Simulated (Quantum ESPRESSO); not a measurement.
**Core-hole calculation of the O K edge in ThSeO (P4/nmm)**

Aim: the near-edge shape at the O K edge of ThSeO (P4/nmm), and what the core hole does to it.

Calculated with Quantum ESPRESSO 7.5; X-ray absorption near-edge structure, plane-wave PAW LDA, one-electron final states by a Lanczos continued fraction, without spin-orbit coupling.

## Step 1: The starting structure

The structure is tetragonal, space group P4/nmm (No. 129). The conventional cell has a = 4.038 Å, b = 4.038 Å, c = 7.030 Å, α = 90.00°, β = 90.00°, γ = 90.00°. Nearest to Th lie 4 O at 2.38 Å and 6 Se at 3.15 to 3.87 Å and 4 Th at 3.82 Å. Nearest to Se lie 6 Th at 3.15 to 3.87 Å. Nearest to O lie 4 Th at 2.38 Å. Farther neighbours and most contacts between anions are not listed.

## Step 2: Ground state of the crystal

The ground state comes first: it tells whether the system has a gap, which decides how the excited electron is treated.

The PAW data sets are made with ld1.x, with reconstruction data.

File scf.in:

```
&control
   calculation='scf', prefix='x', pseudo_dir='../pp', outdir='tmp', tprnfor=.true.
/
&system
   ibrav=0, nat=6, ntyp=4, nbnd=29
   ecutwfc=88, ecutrho=490
   occupations='smearing', smearing='mv', degauss=0.015
/
&electrons
   conv_thr=6.0e-08, electron_maxstep=120
   mixing_beta=0.5
/
ATOMIC_SPECIES
Th 1.0 Th.lda-spfn-kjpaw.UPF
Se 1.0 Se.lda-n-kjpaw.UPF
O3 1.0 O.lda-n-kjpaw.UPF
O 1.0 O.lda-n-kjpaw.UPF
CELL_PARAMETERS angstrom
  4.03800000 0.00000000 0.00000000
  0.00000000 4.03800000 0.00000000
  0.00000000 0.00000000 7.03000000
ATOMIC_POSITIONS crystal
Th   0.50000000 0.00000000 0.82000000
Th   0.00000000 0.50000000 0.18000000
Se   0.50000000 0.00000000 0.37000000
Se   0.00000000 0.50000000 0.63000000
O3   0.50000000 0.50000000 0.00000000
O    0.00000000 0.00000000 0.00000000
K_POINTS automatic
7 7 4 0 0 0
```

The run is started by

```bash
> OMP_NUM_THREADS=1 mpirun --oversubscribe --bind-to none -np 4 pw.x -nk 4 -in scf.in > scf.out
```

What it wrote:

```text
     [... banner and references ...]
using ibrav=0 with symmetry is DISCOURAGED, use correct ibrav instead

     G-vector sticks info
     --------------------

     Using Slab Decomposition

     bravais-lattice index     =            0
     lattice parameter (alat)  =       7.6307  a.u.
     unit-cell volume          =     773.5432 (a.u.)^3
     number of atoms/cell      =            6
     number of atomic types    =            4
     number of electrons       =        48.00
     number of Kohn-Sham states=           29
     kinetic-energy cutoff     =      88.0000  Ry
     charge density cutoff     =     490.0000  Ry
     scf convergence threshold =      6.0E-08
     mixing beta               =       0.5000
     number of iterations used =            8  plain     mixing
     Exchange-correlation= SLA  PZ   NOGX NOGC
                           (   1   1   0   0   0   0   0)

     celldm(1)=   7.630714  celldm(2)=   0.000000  celldm(3)=   0.000000
     celldm(4)=   0.000000  celldm(5)=   0.000000  celldm(6)=   0.000000

     crystal axes: (cart. coord. in units of alat)
               a(1) = (   1.000000   0.000000   0.000000 )
               a(2) = (   0.000000   1.000000   0.000000 )
               a(3) = (   0.000000   0.000000   1.740961 )

     reciprocal axes: (cart. coord. in units 2 pi/alat)
               b(1) = (  1.000000  0.000000  0.000000 )
               b(2) = (  0.000000  1.000000  0.000000 )
               b(3) = (  0.000000  0.000000  0.574395 )

     PseudoPot. #1 for Th:     Pseudo is Projector augmented-wave + core cor, Zval = 12.0

     PseudoPot. #2 for Se:     Pseudo is Projector augmented-wave + core cor, Zval =  6.0

     ../pp/O.lda-n-kjpaw.UPF
     Pseudo is Projector augmented-wave + core cor, Zval =  6.0
     Shape of augmentation charge: PSQ
     Using radial grid of 1095 points,  4 beta functions with:
                l(1) =   0
                l(2) =   0
                l(3) =   1
                l(4) =   1
     Q(r) pseudized with 0 coefficients

     ../pp/O.lda-n-kjpaw.UPF
     Pseudo is Projector augmented-wave + core cor, Zval =  6.0
     Shape of augmentation charge: PSQ
     Using radial grid of 1095 points,  4 beta functions with:
                l(1) =   0
                l(2) =   0
                l(3) =   1
                l(4) =   1
     Q(r) pseudized with 0 coefficients

     atomic species   valence    mass     pseudopotential
     Th               12.00     1.00000     Th( 1.00)
     Se                6.00     1.00000     Se( 1.00)
     O3                6.00     1.00000     O ( 1.00)
     O                 6.00     1.00000     O ( 1.00)

      8 Sym. Ops. (no inversion) found

   Cartesian axes

     site n.     atom                  positions (alat units)
         1        Th     tau(   1) = (   0.5000000   0.0000000   1.4275879  )
         2        Th     tau(   2) = (   0.0000000   0.5000000   0.3133730  )
         3        Se     tau(   3) = (   0.5000000   0.0000000   0.6441555  )
         4        Se     tau(   4) = (   0.0000000   0.5000000   1.0968053  )
         5        O3     tau(   5) = (   0.5000000   0.5000000   0.0000000  )
         6        O      tau(   6) = (   0.0000000   0.0000000   0.0000000  )

     number of k points=    30  Marzari-Vanderbilt smearing, width (Ry)=  0.0150
                       cart. coord. in units 2pi/alat
        k(    1) = (   0.0000000   0.0000000   0.0000000), wk =   0.0102041
        k(    2) = (   0.0000000   0.0000000   0.1435989), wk =   0.0204082
        k(    3) = (   0.0000000   0.0000000  -0.2871977), wk =   0.0102041
        k(    4) = (   0.0000000   0.1428571   0.0000000), wk =   0.0408163
        k(    5) = (   0.0000000   0.1428571   0.1435989), wk =   0.0816327
[...]
k(   28) = (   0.4285714   0.4285714   0.0000000), wk =   0.0408163
        k(   29) = (   0.4285714   0.4285714   0.1435989), wk =   0.0816327
[...]
estimated scf accuracy    <       0.00000454 Ry

     iteration # 11     ecut=    88.00 Ry     beta= 0.50
     Davidson diagonalization with overlap
     c_bands:  1 eigenvalues not converged
     ethr =  9.46E-09,  avg # of iterations =  7.1

     WARNING: integrated charge=    48.00082429, expected=    48.00000000

     total energy              =   -2327.58219876 Ry
     estimated scf accuracy    <       0.00000034 Ry

     iteration # 12     ecut=    88.00 Ry     beta= 0.50
     Davidson diagonalization with overlap
     ethr =  7.02E-10,  avg # of iterations =  8.6

     End of self-consistent calculation

          k = 0.0000 0.0000 0.0000 ( 10803 PWs)   bands (ev):

   -27.3455 -27.2392  -8.4832  -6.6232  -5.3560  -5.3560  -4.8919  -4.8264
    -4.8264  -3.5621  -0.1617   0.4902   6.2805   6.4243   6.6381   6.6381
     7.8379   7.8379   8.8818  10.0578  10.0578  11.5622  12.2020  12.2020
    12.8610  13.9544  14.0843  14.6087  15.0563

          k = 0.0000 0.0000 0.1436 ( 10784 PWs)   bands (ev):

   -27.3451 -27.2396  -8.4766  -6.6231  -5.3522  -5.3522  -5.0020  -4.8310
    -4.8310  -3.3958  -0.2712   0.5714   6.0489   6.4196   6.6671   6.6671
[...]
13.0242  13.8045  14.0858  14.6729  14.8004

          k = 0.0000 0.0000-0.2872 ( 10752 PWs)   bands (ev):

[...]
13.3790  13.4619  14.0873  14.7892  14.9502

          k = 0.0000 0.1429 0.0000 ( 10783 PWs)   bands (ev):

[...]
13.2662  14.1524  14.2320  14.3499  14.8168

          k = 0.0000 0.1429 0.1436 ( 10804 PWs)   bands (ev):

[...]
13.4090  14.0495  14.2298  14.5369  14.7128

          k = 0.0000 0.1429-0.2872 ( 10804 PWs)   bands (ev):

[...]
k = 0.0000 0.2857 0.0000 ( 10793 PWs)   bands (ev):

[...]
k = 0.0000 0.2857-0.2872 ( 10802 PWs)   bands (ev):

[...]
k = 0.0000 0.4286-0.2872 ( 10798 PWs)   bands (ev):

[...]
k = 0.1429 0.1429-0.2872 ( 10780 PWs)   bands (ev):

[...]
k = 0.1429 0.2857-0.2872 ( 10802 PWs)   bands (ev):

[...]
k = 0.1429 0.4286-0.2872 ( 10798 PWs)   bands (ev):

[...]
k = 0.2857 0.2857-0.2872 ( 10788 PWs)   bands (ev):

[...]
k = 0.2857 0.4286 0.1436 ( 10768 PWs)   bands (ev):

[...]
k = 0.2857 0.4286-0.2872 ( 10770 PWs)   bands (ev):

[...]
k = 0.4286 0.4286 0.0000 ( 10764 PWs)   bands (ev):

[...]
14.2284  14.2288  14.5135  14.6051  14.7610

          k = 0.4286 0.4286 0.1436 ( 10764 PWs)   bands (ev):

[...]
14.2882  14.2904  14.5541  14.6104  14.7346

          k = 0.4286 0.4286-0.2872 ( 10734 PWs)   bands (ev):

   -27.2481 -27.2428  -8.6964  -8.6481  -5.4594  -5.2914  -5.2842  -5.1514
    -2.8465  -2.7969   0.2619   0.3188   5.9900   6.1432   7.6122   7.6701
     7.9858   8.0224   8.5761   8.6102  10.2372  10.4026  10.7137  10.9034
    14.3652  14.3822  14.5841  14.6047  14.6202

     the Fermi energy is    12.6648 ev

     WARNING: integrated charge=    48.00082183, expected=    48.00000000

!    total energy              =   -2327.58219677 Ry
     total all-electron energy =   -115746.272230 Ry
     estimated scf accuracy    <          5.7E-09 Ry
     smearing contrib. (-TS)   =       0.00001070 Ry
     internal energy E=F+TS    =   -2327.58220747 Ry

     The total energy is F=E-TS. E is the sum of the following terms:
     one-electron contribution =     -33.71568740 Ry
     hartree contribution      =      51.16302493 Ry
     xc contribution           =    -217.71515004 Ry
     ewald contribution        =    -210.91548954 Ry
     one-center paw contrib.   =   -1916.39890543 Ry

     convergence has been achieved in  12 iterations

     Forces acting on atoms (cartesian axes, Ry/au):

     atom    1 type  1   force =     0.00000000    0.00000000   -0.03646082
     atom    2 type  1   force =     0.00000000    0.00000000    0.03646082
     atom    3 type  2   force =     0.00000000    0.00000000   -0.02106336
     atom    4 type  2   force =     0.00000000    0.00000000    0.02106336
     atom    5 type  3   force =     0.00000000    0.00000000    0.00000000
     atom    6 type  4   force =     0.00000000    0.00000000    0.00000000

     Total force =     0.059549     Total SCF correction =     0.000034

     XML data file, charge density, pseudopotentials, collected wavefunctions

=------------------------------------------------------------------------------=
   JOB DONE.
=------------------------------------------------------------------------------=
```

Elapsed: 95 s, on 4 MPI ranks of Arm Neoverse V1, shared host; peak memory 0.51 GiB.

Absorbing atoms carry a label of their own (element plus a letter or digit), as the spectrum program needs them as separate species.

The mesh shows a gap of 0.66 eV, so the hole is first treated in a charged cell, without the excited electron.

## Step 3: Spectrum without a core hole, O atom 5

Without a hole the spectrum is the empty density of states of the right symmetry on the absorber, weighted by matrix elements. It needs only the small cell and serves as the baseline.

The absorber has 4 Th at 2.38 Å (tetrahedral, site symmetry -4m2).

File xspectra.in:

```
&input_xspectra
   calculation='xanes_dipole', edge='K'
   prefix='x', outdir='tmp', xiabs=3, xe0=12.5315
   xonly_plot=.false., x_save_file='xanes.sav'
   xniter=3000, xcheck_conv=20, xerror=0.005
   xcoordcrys=.false., xepsilon(1)=1, xepsilon(2)=0, xepsilon(3)=0
/
&plot
   xnepoint=413, xemin=-10, xemax=45, terminator=.true., cut_occ_states=.true.
   xgamma=0.4
/
&pseudos
   filecore='../O.wfc'
/
&cut_occ
   cut_desmooth=0.1, cut_stepl=0.05, cut_stepu=0.05, cut_ierror=1e-5
/
5 5 3 0 0 0
```

The run is started by

```bash
> OMP_NUM_THREADS=1 mpirun --oversubscribe --bind-to none -np 4 xspectra.x -nk 4 -in xspectra.in > xspectra.out
```

What it wrote:

```text
     [... banner and references ...]
Reading input_file

     calculation: xanes_dipole

     xepsilon  [cartesian coordinates]:   1.000000   0.000000   0.000000

     xonly_plot: FALSE
        => complete calculation: Lanczos + spectrum plot

     filecore (core-wavefunction file): ../O.wfc

     main plot parameters:
        cut_occ_states: TRUE
        gamma_mode:  constant
        -> using xgamma [eV]:  0.40
        xemin [eV]: -10.00
        xemax [eV]:  45.00
        xnepoint:  413
        xe0 [eV]:  12.531500 (energy zero read in input file)

[...]
Results of STEP 1 successfully written in x_save_file
     x_save_file name:
     ->  xanes.sav
     x_save_file version:  2

     ... End STEP 1 ...

     ... Begin STEP 2 ...

     The spectrum is calculated using the following parameters:
        xe0 [eV]:   12.5315
        the occupied states are elimintate from the spectrum
        xemin [eV]: -10.00
        xemax [eV]:  45.00
        xnepoint:  413
        constant broadening parameter [eV]:    0.400
        Core level energy [eV]:  -543.1
         (from electron binding energy of neutral atoms in X-ray data booklet)

     Cross-section successfully written in xanes.dat

     ... End STEP 2 ...

                                END JOB XSpectra
```

It took 3 min on 4 MPI ranks; peak memory 0.4 GiB; 12 min of CPU time.

The O K spectrum, O atom 5, no core hole (energy from the lowest empty level; intensity scaled to a mean of 1 over the first 20 eV; the points at xe0, where the cut of filled states can leave a spike, are interpolated; polarised curves are means over the symmetry-equivalent atoms):

| E (eV) | isotropic | ε ⊥ c | ε ∥ c |
| --- | --- | --- | --- |
| -2.00 | 0.05 | 0.05 | 0.05 |
| -1.25 | 0.07 | 0.06 | 0.07 |
| -0.50 | 0.10 | 0.10 | 0.11 |
| 0.25 | 0.17 | 0.17 | 0.19 |
| 1.00 | 0.46 | 0.46 | 0.48 |
| 1.75 | 1.08 | 1.02 | 1.19 |
| 2.50 | 1.57 | 1.29 | 2.12 |
| 3.25 | 1.11 | 1.05 | 1.22 |
| 4.00 | 1.26 | 1.39 | 0.99 |
| 4.75 | 1.56 | 1.63 | 1.43 |
| 5.50 | 2.22 | 2.11 | 2.45 |
| 6.25 | 2.29 | 2.24 | 2.38 |
| 7.00 | 1.71 | 1.91 | 1.32 |
| 7.75 | 1.39 | 1.38 | 1.40 |
| 8.50 | 0.87 | 0.74 | 1.11 |
| 9.25 | 0.73 | 0.81 | 0.59 |
| 10.00 | 0.78 | 0.93 | 0.50 |
| 10.75 | 0.86 | 1.05 | 0.48 |
| 11.50 | 0.78 | 0.93 | 0.49 |
| 12.25 | 0.94 | 0.94 | 0.94 |
| 13.00 | 0.91 | 0.90 | 0.91 |
| 13.75 | 0.66 | 0.72 | 0.56 |
| 14.50 | 0.80 | 0.82 | 0.74 |
| 15.25 | 0.95 | 0.92 | 1.00 |
| 16.00 | 0.70 | 0.66 | 0.79 |
| 16.75 | 0.58 | 0.57 | 0.61 |
| 17.50 | 0.58 | 0.58 | 0.58 |
| 18.25 | 0.63 | 0.57 | 0.75 |
| 19.00 | 0.67 | 0.61 | 0.78 |
| 19.75 | 0.55 | 0.54 | 0.57 |
| 20.50 | 0.53 | 0.53 | 0.54 |
| 21.25 | 0.44 | 0.40 | 0.53 |
| 22.00 | 0.50 | 0.47 | 0.56 |
| 22.75 | 0.46 | 0.43 | 0.51 |
| 23.50 | 0.42 | 0.36 | 0.55 |
| 24.25 | 0.50 | 0.40 | 0.70 |
| 25.00 | 0.54 | 0.46 | 0.69 |
| 25.75 | 0.58 | 0.55 | 0.65 |
| 26.50 | 0.66 | 0.63 | 0.74 |
| 27.25 | 0.53 | 0.50 | 0.59 |
| 28.00 | 0.55 | 0.53 | 0.59 |
| 28.75 | 0.61 | 0.59 | 0.66 |
| 29.50 | 0.67 | 0.73 | 0.56 |
| 30.25 | 0.74 | 0.79 | 0.65 |
| 31.00 | 0.71 | 0.75 | 0.63 |
| 31.75 | 0.71 | 0.76 | 0.60 |

Main maxima below 24 eV (height): 2.6 eV (1.63), 6.1 eV (2.33), 10.8 eV (0.86), 12.6 eV (1.01), 15.3 eV (0.95) and 18.8 eV (0.68). A K edge sees empty p states; the first features are O p mixed into the empty 5f states of Th, followed by its 6d bands.

## Step 4: Another broadening

The final state's lifetime shortens with energy, so measured features broaden above the edge; the saved Lanczos coefficients are redrawn with a width that grows.

File xspectra_plot.in:

```
&input_xspectra
   calculation='xanes_dipole', edge='K'
   prefix='x', outdir='tmp', xiabs=3, xe0=12.5315
   xonly_plot=.true., x_save_file='xanes.sav'
   xniter=3000, xcheck_conv=20, xerror=0.005
   xcoordcrys=.false., xepsilon(1)=1, xepsilon(2)=0, xepsilon(3)=0
/
&plot
   xnepoint=413, xemin=-10, xemax=45, terminator=.true., cut_occ_states=.true.
   gamma_mode='variable', gamma_energy(1)=4, gamma_energy(2)=25, gamma_value(1)=0.3, gamma_value(2)=2.5
/
&pseudos
   filecore='../O.wfc'
/
&cut_occ
   cut_desmooth=0.1, cut_stepl=0.05, cut_stepu=0.05, cut_ierror=1e-5
/
5 5 3 0 0 0
```

The run is started by

```bash
> OMP_NUM_THREADS=1 xspectra.x -in xspectra_plot.in > xspectra_plot.out
```

What it wrote:

```text
     [... banner and references ...]
Reading input_file
     -------------------------------------------------------------------------

     calculation: xanes_dipole

     xonly_plot: TRUE
        => only the spectrum plot

     main plot parameters:
        cut_occ_states: TRUE
        gamma_mode:  variable
        -> first, constant up to point ( 4.00, 0.30) [eV]
        -> then, linear up to point (25.00, 2.50) [eV]
        -> finally, constant up to xemax
        xemin [eV]: -10.00
        xemax [eV]:  45.00
        xnepoint:  413
[...]
xemin [eV]: -10.00
        xemax [eV]:  45.00
        xnepoint:  413
        energy-dependent broadening parameter:
         -> first, constant up to point ( 4.00, 0.30) [eV]
         -> then, linear up to point (25.00, 2.50) [eV]
         -> finally, constant up to xemax
        Core level energy [eV]:  -543.1
         (from electron binding energy of neutral atoms in X-ray data booklet)

     Cross-section successfully written in xanes.dat

     -------------------------------------------------------------------------
                                END JOB XSpectra
     -------------------------------------------------------------------------
[key lines of the parts left out:]
Fermi level [eV]:  13.0242
```

The job ended after 2.9 s (1 MPI rank; peak memory 0.05 GiB).

With a Lorentzian half width 0.3 eV up to 4 eV, rising linearly to 2.5 eV at 25 eV (counted from xe0, 0.3 eV below the zero used here), the maxima are 2.6 eV (1.85) and 5.8 eV (2.20).

## Step 5: Reference energy of the supercell

The photon energy needs a difference of total energies, so the cell and mesh of the coming hole run are first run without a hole.

File scf.in:

```
&control
   calculation='scf', prefix='x', pseudo_dir='../pp', outdir='tmp', tprnfor=.true.
/
&system
   ibrav=0, nat=12, ntyp=3, nbnd=52
   ecutwfc=88, ecutrho=490
   occupations='fixed'
/
&electrons
   conv_thr=1.2e-07, electron_maxstep=120
   mixing_beta=0.5
/
ATOMIC_SPECIES
Th 1.0 Th.lda-spfn-kjpaw.UPF
Se 1.0 Se.lda-n-kjpaw.UPF
O 1.0 O.lda-n-kjpaw.UPF
CELL_PARAMETERS angstrom
  -4.03800000 4.03800000 0.00000000
  -4.03800000 -4.03800000 0.00000000
  4.03800000 0.00000000 7.03000000
ATOMIC_POSITIONS crystal
Th   0.16000000 0.16000000 0.82000000
Th   0.66000000 0.66000000 0.82000000
Th   0.34000000 0.84000000 0.18000000
Th   0.84000000 0.34000000 0.18000000
Se   0.93500000 0.93500000 0.37000000
Se   0.43500000 0.43500000 0.37000000
Se   0.56500000 0.06500000 0.63000000
Se   0.06500000 0.56500000 0.63000000
O    0.00000000 0.50000000 0.00000000
O    0.50000000 0.00000000 0.00000000
O    0.00000000 0.00000000 0.00000000
O    0.50000000 0.50000000 0.00000000
K_POINTS automatic
4 4 4 0 0 0
```

The run is started by

```bash
> OMP_NUM_THREADS=1 mpirun --oversubscribe --bind-to none -np 4 pw.x -nk 4 -in scf.in > scf.out
```

What it wrote:

```text
     [... banner and references ...]
[banner, memory and clock lines left out]
Found identity + ( -0.5000  0.5000  0.0000) symmetry
     This is a supercell, fractional translations are disabled
     using ibrav=0 with symmetry is DISCOURAGED, use correct ibrav instead

     G-vector sticks info

     bravais-lattice index     =            0
     lattice parameter (alat)  =      10.7915  a.u.
     unit-cell volume          =    1547.0863 (a.u.)^3
     number of atoms/cell      =           12
[...]
Forces acting on atoms (cartesian axes, Ry/au):

     atom    1 type  1   force =    -0.00000418    0.00000000   -0.03638785
     atom    2 type  1   force =     0.00000418    0.00000000   -0.03638785
     atom    3 type  1   force =    -0.00000000    0.00000418    0.03638785
[...]
atom   11 type  3   force =     0.00000000    0.00000000    0.00000000
     atom   12 type  3   force =     0.00000000    0.00000000    0.00000000

     Total force =     0.084030     Total SCF correction =     0.000522

     XML data file, charge density, pseudopotentials, collected wavefunctions
[key lines of the parts left out:]
!    total energy              =   -4655.16566413 Ry
convergence has been achieved in  12 iterations
```

Elapsed: 4.2 min, on 4 MPI ranks; peak memory 0.95 GiB.

Reference energy: -3149616.538 eV with the cores included.

[end of part 1 of 3]

[Banner, clock and machine lines of the logs are left out without a mark of their own.]

[Logs are printed without paths, hosts, clocks, repeated set-up lines and the standing remarks that a program may print on its own settings, such as how far it seeks lower states.]

[Hosts, paths, dates, database ids (printed as entryN), source tags and the programs' standing remarks are cut or masked in the printed files.]

[Lists of maxima count a maximum above −3 eV only where it reaches 4 % of the highest in the window and stands out from its surroundings by 2 % of it (1.5 % where it reaches 55 %); shoulders and weaker maxima are passed over, and of the rest the first, up to two pre-edge ones and the few strongest are named.]
